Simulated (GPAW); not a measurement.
## one Si atom in an Os chain: current against bias, fitted and tested on a withheld row

System: one Si atom in an Os chain, 14 Os and 1 Si in the cell. Cell as run: a = 9.000, b = 9.000, c = 34.066 Å, angles 90.0, 90.0, 90.0°, 15 atoms. From the study “Conductance along a series: segments of Si in an Os chain”.

Method: GPAW LCAO, PAW setups; Landauer transmission from Green's functions with principal layers (ASE), zero bias; GPAW LCAO, PAW setups; Landauer transmission from Green's functions with principal layers (ASE), zero bias (GPAW 26.7.0). Settings shared by all rows: foreign atoms 1, DZP basis, PBE, grid spacing 0.2 Å, smearing width 0.1 eV, energies (-2, 2, 0.05) eV, broadening 0.0001 eV, 10 k-points along the leads, period 11.4 Å, temperature 300 K. The geometry was built from estimated bond lengths and not relaxed, so the numbers describe this model structure. The run had no spin polarisation, so a magnetic state, which chains and small molecules with open shells often have, wasn't tested. Spin-orbit coupling is left out, which matters for the heavy atoms here. The currents use the zero-bias T(E) throughout, which holds only while the bias is small against the distance to the nearest feature.

Current through one cell, from the zero-bias transmission, 1. The runs together.

The table, with one value held back:

```tsv
bias (V)	current (μA)
0.1	20.2
0.2	40.4
0.5	?
1	199.4
1.5	295.7
2	389.2
```

What current should the row at bias = 0.5 V hold? Fit a suitable law to the other rows.

**Law.** With a transmission fixed at zero bias and a window split evenly, the current is odd in the bias: the first term is the conductance and the next ones follow the change of the transmission across the window. In symbols, I = c1 V + c3 V³ + c5 V⁵, with current in μA.

**Fit.** Least squares on 5 rows gives c1 = 201.642, c3 = -2.335 and c5 = 0.14373.

```tsv
bias (V)	computed	fit	computed − fit
0.1	20.2	20.16	0.04
0.2	40.4	40.31	0.09
1	199.4	199.45	-0.05
1.5	295.7	295.67	0.03
2	389.2	389.20	0.00
```

In this fit the linear term is a conductance of 2.6 G₀ (G₀ = 77.48 μS).

**Prediction.** At bias = 0.5 V the law predicts 100.53 μA. The computed value is 100.6 μA, within one unit of its last digit of the prediction. The row lies between fitted rows, so this is an interpolation. The miss is of the size of the rounding of the printed values.

Run time: 2.3 min on 1 thread of Arm Neoverse V2, shared host (GPAW, transmission, PBE, LCAO, SiOs14, 15 atoms, k-mesh 1×1×3, basis dzp, transverse mesh 1×1).

[Logs are printed without paths, hosts, clocks, repeated set-up lines and the standing remarks that a program may print on its own settings, such as how far it seeks lower states.]

[Hosts, paths, dates, database ids (printed as entryN), source tags and the programs' standing remarks are cut or masked in the printed files.]
